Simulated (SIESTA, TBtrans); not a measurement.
# Transport through 2 layers of LiF(001) between Fe(100) leads (relaxed at zero bias, lead layers held)

A study of how the conductance of 2 layers of LiF(001) between Fe(100) leads (relaxed at zero bias, lead layers held) changes with the level of theory. The current runs along the third cell vector; the first and last atoms are layers of the leads.

Calculated with SIESTA 5.4.2 and TBtrans 5.4.2; PBE, numerical atomic orbitals (DZP), PseudoDojo norm-conserving files converted to PSML; other levels are named step by step, in the first sound run; inputs show where later runs differ.

This is a report of a sequence of runs, with most program output left out.

## 1. The structure

The cell holds 20 atoms: 16 Fe, 2 F and 2 Li. Cell: a = 2.830 Å, b = 2.830 Å, c = 27.655 Å, α = 90.0°, β = 90.0°, γ = 90.0°. Regions: left electrode layer, 6 atoms (6 Fe); scattering region, 8 atoms (4 Fe, 2 F and 2 Li); right electrode layer, 6 atoms (6 Fe). The structure's axis is c.

## 2. Relaxation with the leads held

Contact distances set the coupling to the leads, so they are relaxed before any transport step; the lead layers are held so that they stay copies of the electrode cell.

Contents of RELAX.fdf:

```
SystemLabel RELAX
NumberOfAtoms 20
NumberOfSpecies 3
%block ChemicalSpeciesLabel
  1 26 Fe
  2 9 F
  3 3 Li
%endblock ChemicalSpeciesLabel
LatticeConstant 1.0 Ang
%block LatticeVectors
  2.830000 0.000000 0.000000
  0.000000 2.830000 0.000000
  0.000000 0.000000 27.655000
%endblock LatticeVectors
AtomicCoordinatesFormat Ang
%block AtomicCoordinatesAndAtomicSpecies
  0.000000 0.000000 0.707500 1
  1.415000 1.415000 2.122500 1
  0.000000 0.000000 3.537500 1
  1.415000 1.415000 4.952500 1
  0.000000 0.000000 6.367500 1
  1.415000 1.415000 7.782500 1
  0.000000 0.000000 9.197500 1
  1.415000 1.415000 10.612500 1
  1.415000 1.415000 12.812500 2
  0.000000 0.000000 12.812500 3
  0.000000 0.000000 14.842500 2
  1.415000 1.415000 14.842500 3
  0.000000 0.000000 17.042500 1
  1.415000 1.415000 18.457500 1
  0.000000 0.000000 19.872500 1
  1.415000 1.415000 21.287500 1
  0.000000 0.000000 22.702500 1
  1.415000 1.415000 24.117500 1
  0.000000 0.000000 25.532500 1
  1.415000 1.415000 26.947500 1
%endblock AtomicCoordinatesAndAtomicSpecies
%block DM.InitSpin
  1 2.50
  2 2.50
  3 2.50
  4 2.50
  5 2.50
  6 2.50
  7 2.50
  8 2.50
  13 2.50
  14 2.50
  15 2.50
  16 2.50
  17 2.50
  18 2.50
  19 2.50
  20 2.50
%endblock DM.InitSpin
XC.Functional GGA
XC.Authors PBE
PAO.BasisSize DZP
PAO.EnergyShift 0.01 Ry
PAO.SplitNorm 0.15
Mesh.Cutoff 200 Ry
ElectronicTemperature 1200 K
Spin polarized
MaxSCFIterations 100
SCF.MustConverge false
SCF.DM.Tolerance 0.001
SCF.H.Tolerance 0.01 eV
SCF.Mixer.Method Pulay
SCF.Mixer.Weight 0.1
SCF.Mixer.History 8
WriteMullikenPop 1
PAO.Polarization.NonPerturbative true
%block kgrid.MonkhorstPack
  4 0 0 0.0
  0 4 0 0.0
  0 0 1 0.0
%endblock kgrid.MonkhorstPack
Diag.ParallelOverK true
MD.TypeOfRun Broyden
MD.Steps 14
MD.MaxForceTol 0.1 eV/Ang
MD.MaxDispl 0.15 Ang
Geometry.Must.Converge false
WriteForces true
WriteMDXmol true
%block Geometry.Constraints
  atom [1 -- 6]
  atom [15 -- 20]
%endblock Geometry.Constraints
```

The run is started by

```console
$ OMP_NUM_THREADS=1 mpirun -n 4 siesta RELAX.fdf > relax.out
```

It took 4.6 min on 4 MPI ranks of Arm Neoverse V1, shared host; peak memory 1 GiB.

Relaxation path:

| step | energy less that of the first step (eV) |
| --- | --- |
| 1 | 0.0000 |
| 2 | -0.0391 |
| 3 | -0.0676 |

The atoms that moved most (Å):

| atom | dx | dy | dz | length |
| --- | --- | --- | --- | --- |
| Fe8 | 0.000 | 0.000 | -0.049 | 0.049 |
| Fe13 | 0.000 | 0.000 | 0.049 | 0.049 |
| F11 | 0.000 | 0.000 | -0.037 | 0.037 |
| F9 | 0.000 | 0.000 | 0.037 | 0.037 |
| Li12 | 0.000 | 0.000 | 0.022 | 0.022 |
| Li10 | 0.000 | 0.000 | -0.022 | 0.022 |
| Fe7 | 0.000 | 0.000 | 0.017 | 0.017 |
| Fe14 | 0.000 | 0.000 | -0.017 | 0.017 |

The relaxed structure:

```xyz
20
Lattice="2.8300 0.0000 0.0000 0.0000 2.8300 0.0000 0.0000 0.0000 27.6550" Properties=species:S:1:pos:R:3 pbc="T T T"
Fe    0.0000    0.0000    0.7075
Fe    1.4150    1.4150    2.1225
Fe    0.0000    0.0000    3.5375
Fe    1.4150    1.4150    4.9525
Fe    0.0000    0.0000    6.3675
Fe    1.4150    1.4150    7.7825
Fe    0.0000    0.0000    9.2141
Fe    1.4150    1.4150   10.5635
F     1.4150    1.4150   12.8499
Li    0.0000    0.0000   12.7906
F     0.0000    0.0000   14.8051
Li    1.4150    1.4150   14.8644
Fe    0.0000    0.0000   17.0915
Fe    1.4150    1.4150   18.4409
Fe    0.0000    0.0000   19.8725
Fe    1.4150    1.4150   21.2875
Fe    0.0000    0.0000   22.7025
Fe    1.4150    1.4150   24.1175
Fe    0.0000    0.0000   25.5325
Fe    1.4150    1.4150   26.9475
```

This step gave:

| Item | Value |
| --- | --- |
| free energy | -56291.8671 eV |
| Fermi energy | -4.776 eV |
| orbitals | 342 |
| largest force component on a free atom | 0.05182 eV/Å |
| geometry steps | 4 |

Mulliken moment by atom:

| atom | Mulliken moment (μB) |
| --- | --- |
| Fe1 | 2.20 |
| Fe2 | 2.20 |
| Fe3 | 2.19 |
| Fe4 | 2.19 |
| Fe5 | 2.17 |
| Fe6 | 2.37 |
| Fe7 | 2.29 |
| Fe8 | 2.99 |
| F9 | 0.02 |
| Li10 | -0.04 |
| F11 | 0.02 |
| Li12 | -0.04 |
| Fe13 | 2.99 |
| Fe14 | 2.29 |
| Fe15 | 2.37 |
| Fe16 | 2.17 |
| Fe17 | 2.19 |
| Fe18 | 2.19 |
| Fe19 | 2.20 |
| Fe20 | 2.20 |

The path lists 3 of the run's 4 geometries; the energy of the last one is missing from the table. From the first geometry to the last the energy changes by -0.0725 eV.

## 3. Bulk run of the lead

This step: PBE, numerical atomic orbitals (DZP), PseudoDojo norm-conserving files converted to PSML; periodic bulk run (SIESTA 5.4.2).

System of this step: principal layer of the lead. The cell holds 6 atoms: 6 Fe. Cell: a = 2.830 Å, b = 2.830 Å, c = 8.490 Å, α = 90.0°, β = 90.0°, γ = 90.0°. The structure's axis is c.

The half-infinite leads enter through self-energies, which come from the Hamiltonian of one bulk principal layer. This run also gives the lead's Fermi level, to which the junction is matched.

Contents of ELEC.fdf:

```
SystemLabel ELEC
NumberOfAtoms 6
NumberOfSpecies 3
%block ChemicalSpeciesLabel
  1 26 Fe
  2 9 F
  3 3 Li
%endblock ChemicalSpeciesLabel
LatticeConstant 1.0 Ang
%block LatticeVectors
  2.830000 0.000000 0.000000
  0.000000 2.830000 0.000000
  0.000000 0.000000 8.490000
%endblock LatticeVectors
AtomicCoordinatesFormat Ang
%block AtomicCoordinatesAndAtomicSpecies
  0.000000 0.000000 0.707500 1
  1.415000 1.415000 2.122500 1
  0.000000 0.000000 3.537500 1
  1.415000 1.415000 4.952500 1
  0.000000 0.000000 6.367500 1
  1.415000 1.415000 7.782500 1
%endblock AtomicCoordinatesAndAtomicSpecies
%block DM.InitSpin
  1 2.50
  2 2.50
  3 2.50
  4 2.50
  5 2.50
  6 2.50
%endblock DM.InitSpin
XC.Functional GGA
XC.Authors PBE
PAO.BasisSize DZP
PAO.EnergyShift 0.01 Ry
PAO.SplitNorm 0.15
Mesh.Cutoff 300 Ry
ElectronicTemperature 300 K
Spin polarized
MaxSCFIterations 200
SCF.MustConverge true
SCF.DM.Tolerance 0.0001
SCF.H.Tolerance 0.001 eV
SCF.Mixer.Method Pulay
SCF.Mixer.Weight 0.05
SCF.Mixer.History 10
WriteMullikenPop 1
PAO.Polarization.NonPerturbative true
%block kgrid.MonkhorstPack
  10 0 0 0.0
  0 10 0 0.0
  0 0 12 0.0
%endblock kgrid.MonkhorstPack
Diag.ParallelOverK true
TS.HS.Save true
TS.DE.Save true
```

The run is started by

```console
$ OMP_NUM_THREADS=1 mpirun -n 4 siesta ELEC.fdf > periodic.lead.out
```

Run time: 71 s. Hardware: 4 MPI ranks; peak memory 0.76 GiB.

Numbers from this step:

```yaml
free_energy: -20457.9843 eV
fermi_energy: -4.722 eV
orbitals: 114
largest_coupling_past_the_next_principal_layer: 0 eV
```

Mulliken moment by atom:

| atom | Mulliken moment (μB) |
| --- | --- |
| Fe1 | 2.23 |
| Fe2 | 2.23 |
| Fe3 | 2.23 |
| Fe4 | 2.23 |
| Fe5 | 2.23 |
| Fe6 | 2.23 |

SIESTA lists orbital radii in bohr. The longest on the lead's atoms, 6.58 bohr, is 3.48 Å, so two such orbitals overlap up to 6.96 Å; the nearest atoms of layers two apart are 10.11 Å apart. The projectors of the pseudopotentials let the Hamiltonian reach a little farther than the overlap.

A principal layer may touch only the next one. The stored Hamiltonian has no element past the next layer.

## 4. The junction at zero bias, case PBE, DZP, periodic

This step: PBE, numerical atomic orbitals (DZP), PseudoDojo norm-conserving files converted to PSML; periodic run of the junction (SIESTA 5.4.2).

System of this step: 2 layers of LiF(001) between Fe(100) leads as built, then relaxed. The cell holds 20 atoms: 16 Fe, 2 F and 2 Li. Cell: a = 2.830 Å, b = 2.830 Å, c = 27.655 Å, α = 90.0°, β = 90.0°, γ = 90.0°. Regions: left electrode layer, 6 atoms (6 Fe); scattering region, 8 atoms (4 Fe, 2 F and 2 Li); right electrode layer, 6 atoms (6 Fe). The structure's axis is c.

The junction runs as a periodic cell, and its Hamiltonian is saved for the transmission.

Contents of DEV.fdf:

```
SystemLabel DEV
NumberOfAtoms 20
NumberOfSpecies 3
%block ChemicalSpeciesLabel
  1 26 Fe
  2 9 F
  3 3 Li
%endblock ChemicalSpeciesLabel
LatticeConstant 1.0 Ang
%block LatticeVectors
  2.830000 0.000000 0.000000
  0.000000 2.830000 0.000000
  0.000000 0.000000 27.655000
%endblock LatticeVectors
AtomicCoordinatesFormat Ang
%block AtomicCoordinatesAndAtomicSpecies
  0.000000 0.000000 0.707500 1
  1.415000 1.415000 2.122500 1
  0.000000 0.000000 3.537500 1
  1.415000 1.415000 4.952500 1
  0.000000 0.000000 6.367500 1
  1.415000 1.415000 7.782500 1
  0.000000 0.000000 9.214098 1
  1.415000 1.415000 10.563500 1
  1.415000 1.415000 12.849931 2
  0.000000 0.000000 12.790587 3
  0.000000 0.000000 14.805066 2
  1.415000 1.415000 14.864414 3
  0.000000 0.000000 17.091498 1
  1.415000 1.415000 18.440909 1
  0.000000 0.000000 19.872500 1
  1.415000 1.415000 21.287500 1
  0.000000 0.000000 22.702500 1
  1.415000 1.415000 24.117500 1
  0.000000 0.000000 25.532500 1
  1.415000 1.415000 26.947500 1
%endblock AtomicCoordinatesAndAtomicSpecies
%block DM.InitSpin
  1 2.50
  2 2.50
  3 2.50
  4 2.50
  5 2.50
  6 2.50
  7 2.50
  8 2.50
  13 2.50
  14 2.50
  15 2.50
  16 2.50
  17 2.50
  18 2.50
  19 2.50
  20 2.50
%endblock DM.InitSpin
XC.Functional GGA
XC.Authors PBE
PAO.BasisSize DZP
PAO.EnergyShift 0.01 Ry
PAO.SplitNorm 0.15
Mesh.Cutoff 300 Ry
ElectronicTemperature 300 K
Spin polarized
MaxSCFIterations 200
SCF.MustConverge true
SCF.DM.Tolerance 0.0001
SCF.H.Tolerance 0.001 eV
SCF.Mixer.Method Pulay
SCF.Mixer.Weight 0.05
SCF.Mixer.History 10
WriteMullikenPop 1
PAO.Polarization.NonPerturbative true
%block kgrid.MonkhorstPack
  10 0 0 0.0
  0 10 0 0.0
  0 0 2 0.0
%endblock kgrid.MonkhorstPack
%block TS.Elecs
  Left
  Right
%endblock TS.Elecs
%block TS.Elec.Left
  HS ELEC.TSHS
  DM-init bulk
  chemical-potential Left
  semi-inf-direction -A3
  electrode-position 1
  bulk true
  Eta 0.0001 eV
  Out-of-core true
  tbt.Out-of-core false
%endblock TS.Elec.Left
%block TS.Elec.Right
  HS ELEC.TSHS
  DM-init bulk
  chemical-potential Right
  semi-inf-direction +A3
  electrode-position end -1
  bulk true
  Eta 0.0001 eV
  Out-of-core true
  tbt.Out-of-core false
%endblock TS.Elec.Right
%block TS.ChemPots
  Left
  Right
%endblock TS.ChemPots
%block TS.ChemPot.Left
  mu V/2
  contour.eq
    begin
      C-Left
      T-Left
    end
%endblock TS.ChemPot.Left
%block TS.Contour.C-Left
  part circle
  from -110.0 eV + V/2 to -10 kT + V/2
  points 40
  method g-legendre
%endblock TS.Contour.C-Left
%block TS.Contour.T-Left
  part tail
  from prev to inf
  points 10
  method g-fermi
%endblock TS.Contour.T-Left
%block TS.ChemPot.Right
  mu -V/2
  contour.eq
    begin
      C-Right
      T-Right
    end
%endblock TS.ChemPot.Right
%block TS.Contour.C-Right
  part circle
  from -110.0 eV - V/2 to -10 kT - V/2
  points 40
  method g-legendre
%endblock TS.Contour.C-Right
%block TS.Contour.T-Right
  part tail
  from prev to inf
  points 10
  method g-fermi
%endblock TS.Contour.T-Right
TS.Elecs.Neglect.Principal true
TS.Contours.Eq.Pole 2.5 eV
%block TS.Contours.nEq
  neq
%endblock TS.Contours.nEq
%block TS.Contour.nEq.neq
  part line
  from -|V|/2 - 5 kT to |V|/2 + 5 kT
  delta 0.02 eV
  method mid-rule
%endblock TS.Contour.nEq.neq
Diag.ParallelOverK true
SaveElectrostaticPotential true
DM.UseSaveDM true
SolutionMethod diagon
TS.HS.Save true
```

The run is started by

```console
$ OMP_NUM_THREADS=1 mpirun -n 4 siesta DEV.fdf > periodic.scf0.out
```

The job ended after 8 min (4 MPI ranks; peak memory 1.1 GiB).

This step gave:

* free energy: -56292.0283 eV
* Fermi energy: -4.875 eV
* orbitals: 342

Mulliken moment by atom:

| atom | Mulliken moment (μB) |
| --- | --- |
| Fe1 | 2.20 |
| Fe2 | 2.22 |
| Fe3 | 2.23 |
| Fe4 | 2.25 |
| Fe5 | 2.29 |
| Fe6 | 2.44 |
| Fe7 | 2.35 |
| Fe8 | 3.07 |
| F9 | 0.03 |
| Li10 | -0.04 |
| F11 | 0.03 |
| Li12 | -0.04 |
| Fe13 | 3.07 |
| Fe14 | 2.35 |
| Fe15 | 2.44 |
| Fe16 | 2.29 |
| Fe17 | 2.25 |
| Fe18 | 2.23 |
| Fe19 | 2.22 |
| Fe20 | 2.20 |

This run is periodic; the leads' self-energies come in only at the next step.

## 5. Transmission at zero bias, case PBE, DZP, periodic

This step: PBE, numerical atomic orbitals (DZP), PseudoDojo norm-conserving files converted to PSML; Hamiltonian of the periodic cell between leads' self-energies (TBtrans 5.4.2).

T(E) comes from the Green function of the saved Hamiltonian with both leads attached, energy by energy.

Contents of TBT.fdf:

```
TS.Voltage 0 eV
TBT.HS DEV.TSHS
%block TBT.k
  18 0 0 0.0
  0 18 0 0.0
  0 0 1 0.0
%endblock TBT.k
%block TBT.Contour.line
  from -1.02 eV to 1.02 eV
  delta 0.04 eV
  method mid-rule
%endblock TBT.Contour.line
TBT.T.Bulk true
TBT.DOS.Gf true
TBT.T.Eig 0
TBT.Elecs.Eta 0.0001 eV
%include DEV.fdf
```

The run is started by

```console
$ OMP_NUM_THREADS=1 mpirun -n 4 tbtrans TBT.fdf > periodic.tbt0.out
```

It took 10 min on 4 MPI ranks; peak memory 0.29 GiB.

This step gave:

```
transmission of spin up   : 0.003505
transmission of spin down : 0.006813
open channels, spin up    : 1.942
open channels, spin down  : 0.8695
conductance               : 0.007461 G₀
conductance per area      : 7.22e12 S/m²
```

Each spin. Table of transmission by energy, zero at the Fermi level:

| energy (eV) | up | down |
| --- | --- | --- |
| -1.000 | 0.00446 | 0.00625 |
| -0.920 | 0.00398 | 0.00388 |
| -0.840 | 0.00688 | 0.00791 |
| -0.800 | 0.00418 | 0.00878 |
| -0.720 | 0.00419 | 0.0203 |
| -0.600 | 0.00413 | 0.0174 |
| -0.520 | 0.00380 | 0.00806 |
| -0.440 | 0.00364 | 0.00450 |
| -0.320 | 0.00428 | 0.00261 |
| -0.240 | 0.0293 | 0.00194 |
| -0.160 | 0.00371 | 0.00137 |
| -0.040 | 0.00355 | 0.0145 |
| 0.000 | 0.00351 | 0.00681 |
| 0.040 | 0.00347 | 0.0249 |
| 0.160 | 0.00341 | 1.0e-4 |
| 0.240 | 0.00345 | 0.00141 |
| 0.320 | 0.00360 | 2.1e-4 |
| 0.440 | 0.00376 | 1.8e-4 |
| 0.520 | 0.00388 | 2.4e-4 |
| 0.600 | 0.00398 | 7.2e-4 |
| 0.720 | 0.00417 | 9.2e-4 |
| 0.800 | 0.00409 | 0.00196 |
| 0.920 | 0.00397 | 0.00228 |
| 1.000 | 0.00389 | 0.00524 |

At the mean Fermi level; k in fractions of b1, b2. Transmission by k, spin up, the first 40 of 164 rows:

| k1 | k2 | weight | t |
| --- | --- | --- | --- |
| -0.4444 | 0 | 0.006173 | 0.009511 |
| -0.3889 | 0 | 0.006173 | 0.006218 |
| -0.3333 | 0 | 0.006173 | 0.002348 |
| -0.2778 | 0 | 0.006173 | 2.98e-5 |
| -0.2222 | 0 | 0.006173 | 0.002288 |
| -0.1667 | 0 | 0.006173 | 0.0109 |
| -0.1111 | 0 | 0.006173 | 0.02342 |
| -0.05556 | 0 | 0.006173 | 0.03405 |
| 0 | 0 | 0.003086 | 0.03816 |
| 0.5 | 0 | 0.003086 | 9.22e-6 |
| -0.4444 | 0.05556 | 0.006173 | 0.00706 |
| -0.3889 | 0.05556 | 0.006173 | 0.005751 |
| -0.3333 | 0.05556 | 0.006173 | 0.002507 |
| -0.2778 | 0.05556 | 0.006173 | 2.59e-4 |
| -0.2222 | 0.05556 | 0.006173 | 0.001797 |
| -0.1667 | 0.05556 | 0.006173 | 0.009322 |
| -0.1111 | 0.05556 | 0.006173 | 0.01992 |
| -0.05556 | 0.05556 | 0.006173 | 0.03008 |
| 0 | 0.05556 | 0.006173 | 0.03405 |
| 0.05556 | 0.05556 | 0.006173 | 0.03008 |
| 0.1111 | 0.05556 | 0.006173 | 0.01992 |
| 0.1667 | 0.05556 | 0.006173 | 0.009322 |
| 0.2222 | 0.05556 | 0.006173 | 0.001797 |
| 0.2778 | 0.05556 | 0.006173 | 2.59e-4 |
| 0.3333 | 0.05556 | 0.006173 | 0.002507 |
| 0.3889 | 0.05556 | 0.006173 | 0.005751 |
| 0.4444 | 0.05556 | 0.006173 | 0.00706 |
| 0.5 | 0.05556 | 0.006173 | 4.68e-10 |
| -0.4444 | 0.1111 | 0.006173 | 0.003028 |
| -0.3889 | 0.1111 | 0.006173 | 0.003003 |
| -0.3333 | 0.1111 | 0.006173 | 0.002021 |
| -0.2778 | 0.1111 | 0.006173 | 5.04e-4 |
| -0.2222 | 0.1111 | 0.006173 | 5.94e-4 |
| -0.1667 | 0.1111 | 0.006173 | 0.004182 |
| -0.1111 | 0.1111 | 0.006173 | 0.01169 |
| -0.05556 | 0.1111 | 0.006173 | 0.01992 |
| 0 | 0.1111 | 0.006173 | 0.02342 |
| 0.05556 | 0.1111 | 0.006173 | 0.01992 |
| 0.1111 | 0.1111 | 0.006173 | 0.01169 |
| 0.1667 | 0.1111 | 0.006173 | 0.004182 |

Mulliken DOS an atom, spin up over height of the atomic layer and energy from the Fermi level.

Ten even steps from '_' (0.01 states/eV) to '@' (1.55 states/eV), each cell a mean:
```
____________
..________..
..________..
____________
____________
____________
____________
____________
..________..
..________..
::________::
::________::
--..____..--
**--____--**
==..____..==
==..____..==
++..____..++
++..____..++
**::____::**
##::____::##
%%::____::%%
@@==____==@@
```
Columns: height of the atomic layer (Å) from 9.21 to 18.4 (not evenly spaced); rows upwards: energy from the Fermi level (eV) from -1 to 1.

At the mean Fermi level; k in fractions of b1, b2. Transmission by k, spin down, the first 40 of 164 rows:

| k1 | k2 | weight | t |
| --- | --- | --- | --- |
| -0.4444 | 0 | 0.006173 | 0.005718 |
| -0.3889 | 0 | 0.006173 | 2.36e-8 |
| -0.3333 | 0 | 0.006173 | 3.10e-7 |
| -0.2778 | 0 | 0.006173 | 2.32e-6 |
| -0.2222 | 0 | 0.006173 | 8.81e-6 |
| -0.1667 | 0 | 0.006173 | 6.43e-6 |
| -0.1111 | 0 | 0.006173 | 5.77e-6 |
| -0.05556 | 0 | 0.006173 | 6.48e-6 |
| 0 | 0 | 0.003086 | 1.52e-5 |
| 0.5 | 0 | 0.003086 | 0.008666 |
| -0.4444 | 0.05556 | 0.006173 | 0.01431 |
| -0.3889 | 0.05556 | 0.006173 | 0.04164 |
| -0.3333 | 0.05556 | 0.006173 | 0.04185 |
| -0.2778 | 0.05556 | 0.006173 | 0.136 |
| -0.2222 | 0.05556 | 0.006173 | 1.17e-4 |
| -0.1667 | 0.05556 | 0.006173 | 6.48e-5 |
| -0.1111 | 0.05556 | 0.006173 | 1.73e-4 |
| -0.05556 | 0.05556 | 0.006173 | 7.13e-5 |
| 0 | 0.05556 | 0.006173 | 6.48e-6 |
| 0.05556 | 0.05556 | 0.006173 | 7.13e-5 |
| 0.1111 | 0.05556 | 0.006173 | 1.73e-4 |
| 0.1667 | 0.05556 | 0.006173 | 6.48e-5 |
| 0.2222 | 0.05556 | 0.006173 | 1.17e-4 |
| 0.2778 | 0.05556 | 0.006173 | 0.136 |
| 0.3333 | 0.05556 | 0.006173 | 0.04185 |
| 0.3889 | 0.05556 | 0.006173 | 0.04164 |
| 0.4444 | 0.05556 | 0.006173 | 0.01431 |
| 0.5 | 0.05556 | 0.006173 | 0.01365 |
| -0.4444 | 0.1111 | 0.006173 | 5.19e-9 |
| -0.3889 | 0.1111 | 0.006173 | 0.008832 |
| -0.3333 | 0.1111 | 0.006173 | 0.0193 |
| -0.2778 | 0.1111 | 0.006173 | 1.19e-4 |
| -0.2222 | 0.1111 | 0.006173 | 4.33e-7 |
| -0.1667 | 0.1111 | 0.006173 | 1.36e-4 |
| -0.1111 | 0.1111 | 0.006173 | 0.001108 |
| -0.05556 | 0.1111 | 0.006173 | 1.73e-4 |
| 0 | 0.1111 | 0.006173 | 5.77e-6 |
| 0.05556 | 0.1111 | 0.006173 | 1.73e-4 |
| 0.1111 | 0.1111 | 0.006173 | 0.001108 |
| 0.1667 | 0.1111 | 0.006173 | 1.36e-4 |

Mulliken DOS an atom, spin down over height of the atomic layer and energy from the Fermi level.

Ten even steps from '0' (0.00 states/eV) to '9' (2.37 states/eV), each cell a mean:
```
110011
110011
010010
010010
010010
010010
010010
010010
190091
020020
150051
130031
110011
110011
210012
220022
220022
320023
330033
430034
320023
420024
```
Columns: height of the atomic layer (Å) from 9.21 to 18.4 (not evenly spaced); rows upwards: energy from the Fermi level (eV) from -1 to 1.

Each spin. Open channels of the lead against energy, zero at the Fermi level:

| energy (eV) | up | down |
| --- | --- | --- |
| -1.000 | 2.67 | 2.23 |
| -0.920 | 2.83 | 2.31 |
| -0.800 | 2.56 | 2.68 |
| -0.720 | 2.35 | 2.63 |
| -0.600 | 2.30 | 2.44 |
| -0.520 | 2.32 | 2.23 |
| -0.440 | 2.16 | 1.94 |
| -0.320 | 2.18 | 1.57 |
| -0.240 | 2.21 | 1.15 |
| -0.160 | 2.18 | 1.09 |
| -0.040 | 2.05 | 0.870 |
| 0.000 | 1.94 | 0.870 |
| 0.040 | 1.86 | 0.845 |
| 0.160 | 1.43 | 0.808 |
| 0.240 | 1.21 | 0.783 |
| 0.320 | 1.07 | 0.796 |
| 0.440 | 0.978 | 0.882 |
| 0.520 | 1.05 | 0.814 |
| 0.600 | 1.10 | 1.01 |
| 0.720 | 1.10 | 1.16 |
| 0.800 | 1.10 | 1.23 |
| 0.920 | 1.13 | 1.59 |
| 1.000 | 1.13 | 1.90 |

Each spin; device region. Table of density of states by energy, zero at the Fermi level; read off at these points; values in states/eV:

| energy (eV) | up | down |
| --- | --- | --- |
| -1.000 | 3.76 | 3.89 |
| -0.960 | 5.51 | 3.21 |
| -0.880 | 3.08 | 3.23 |
| -0.840 | 4.11 | 3.68 |
| -0.800 | 2.91 | 3.54 |
| -0.720 | 2.67 | 3.60 |
| -0.680 | 3.17 | 3.42 |
| -0.640 | 2.64 | 3.15 |
| -0.560 | 2.38 | 2.88 |
| -0.520 | 2.23 | 2.74 |
| -0.440 | 2.05 | 2.37 |
| -0.400 | 2.05 | 2.20 |
| -0.360 | 2.02 | 2.09 |
| -0.280 | 2.18 | 1.79 |
| -0.240 | 5.40 | 1.59 |
| -0.200 | 1.67 | 1.56 |
| -0.120 | 1.49 | 1.56 |
| -0.080 | 1.36 | 1.68 |
| -0.040 | 1.21 | 2.23 |
| 0.000 | 1.09 | 2.48 |
| 0.040 | 0.974 | 2.83 |
| 0.080 | 0.852 | 4.51 |
| 0.120 | 0.740 | 1.64 |
| 0.200 | 0.590 | 1.21 |
| 0.240 | 0.592 | 11.1 |
| 0.280 | 0.628 | 1.08 |
| 0.360 | 0.614 | 0.787 |
| 0.400 | 0.587 | 0.779 |
| 0.440 | 0.603 | 0.735 |
| 0.520 | 0.602 | 0.681 |
| 0.560 | 0.630 | 0.715 |
| 0.640 | 0.643 | 0.803 |
| 0.680 | 0.642 | 0.847 |
| 0.720 | 0.650 | 0.962 |
| 0.800 | 0.718 | 1.05 |
| 0.840 | 0.771 | 1.18 |
| 0.880 | 0.795 | 1.33 |
| 0.960 | 0.638 | 1.77 |
| 1.000 | 0.741 | 1.99 |

The conductance is 0.00746 G0. That is a thermal mean; T at the Fermi level itself gives 0.00516 G0, and T(E) is not smooth near it. By hand: With G0 = 2e²/h = 77.48 µS, G = 0.00746 × 77.48 µS = 0.578 µS, a resistance of 1.73 MΩ a cell. Per area that is a resistance of 0.139 Ω µm². The largest transmission for spin up lies at normal incidence, 0.038. The largest transmission for spin down lies at k = (-0.28, 0.06), 0.14.

(Continued in part 2 of 2.)

[Logs are printed without paths, hosts, clocks, repeated set-up lines and the standing remarks that a program may print on its own settings, such as how far it seeks lower states.]

[Hosts, paths, dates, database ids (printed as entryN), source tags and the programs' standing remarks are cut or masked in the printed files.]
